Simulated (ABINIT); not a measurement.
Computed results, one entry a study.

```json
{"subject": "InSbSe3 (Pm-3m): from the cell to the phonon bands", "lattice_ang": [[5.2138, 0.0, 0.0], [0.0, 5.2138, 0.0], [0.0, 0.0, 5.2138]], "atoms": [["In", 0.0, 0.0, 0.0], ["Sb", 0.5, 0.5, 0.5], ["Se", 0.5, 0.5, 0.0], ["Se", 0.5, 0.0, 0.5], ["Se", 0.0, 0.5, 0.5]], "method": "DFT LDA, scalar-relativistic, plane waves, HGH norm-conserving pseudopotentials", "program": "ABINIT 10.8.3", "settings_of_one_run": "cutoff 20 Ha, 4×4×4 k-mesh, nonlocal form spherical harmonics, methfessel-paxton occupations, smearing width 0.01 Ha, tolvrs 1.00e-10, 2×2×2 q-mesh", "notes": "The structure was built from a prototype and need not be the compound’s stable phase. The program’s warnings: Pseudopotential file pspxc: 1, not equal TO input ixc: 7 \n and ASR/=0 not allowed with q/=0 => ASR reset to 0 locally \n. The base run prints -0.88 GPa, mostly the error of a finite basis; the relaxation, with a smoothed and higher cutoff, had brought the cell to rest. The most unstable solved mode lies at q = (0.5, 0.5, 0.5), on the zone boundary, so the distortion that it points to doubles the cell. These are harmonic frequencies at zero temperature: anharmonic shifts and linewidths and thermal expansion are left out. Spin-orbit coupling is left out, which can matter for the heavy elements here. The HGH files keep few electrons and have no core correction, which is cheap but rough for In and Sb. In a metal the frequencies hang on the k mesh and the smearing, most of all near Kohn anomalies.", "results": {"space_group_after_relaxation": "Pm-3m", "volume_per_atom": "28.3 Å³", "highest_optical_zone_centre_mode_no_lo_to_term": "156.9 cm⁻¹", "lowest_optical_zone_centre_mode": "-100.7 cm⁻¹", "q_mesh": "2×2×2", "lowest_mode_on_the_q_mesh_acoustic_ones_at_the_zone_centre_apart": "-109.5 cm⁻¹", "imaginary_modes_on_the_q_mesh": "yes"}}
```

Measured cost of this study's runs, whether or not they are used above (ABINIT, LDA, InSbSe3, 5 atoms, k-mesh 4×4×4), on shared hosts:

| run | cutoff | q-mesh | hardware | runs | wall time |
| --- | --- | --- | --- | --- | --- |
| single point | 20 Ha | – | 4 MPI ranks of Arm Neoverse V1 | 2 | 7.2 to 11 s each |
| relax cell and atoms | 21 Ha | – | 4 MPI ranks of Arm Neoverse V1 | 1 | 42 s |
| relax cell and atoms | 26 Ha | – | 4 MPI ranks of Arm Neoverse V1 | 1 | 46 s |
| zone-centre linear response | 20 Ha | – | 4 MPI ranks of Arm Neoverse V1 | 1 | 70 s |
| zone-centre analysis | 20 Ha | – | 1 thread of Arm Neoverse V1 | 1 | 0.5 s |
| phonons by linear response | 20 Ha | 2×2×2 | 4 MPI ranks of Arm Neoverse V1 | 1 | 15 min |
| phonon dispersion | 20 Ha | 2×2×2 | 1 thread of Arm Neoverse V1 | 1 | 0.54 s |
| phonon density of states | 20 Ha | 2×2×2 | 1 thread of Arm Neoverse V1 | 1 | 0.66 s |

Each time is that of one step. Some steps read the files of earlier runs, which need not all be listed here.

[Host names and launcher messages were left out of these logs when they were recorded.]

[Logs are printed without paths, hosts, clocks, repeated set-up lines and the standing remarks that a program may print on its own settings, such as how far it seeks lower states.]

[Hosts, paths, dates, database ids (printed as entryN), source tags and the programs' standing remarks are cut or masked in the printed files.]
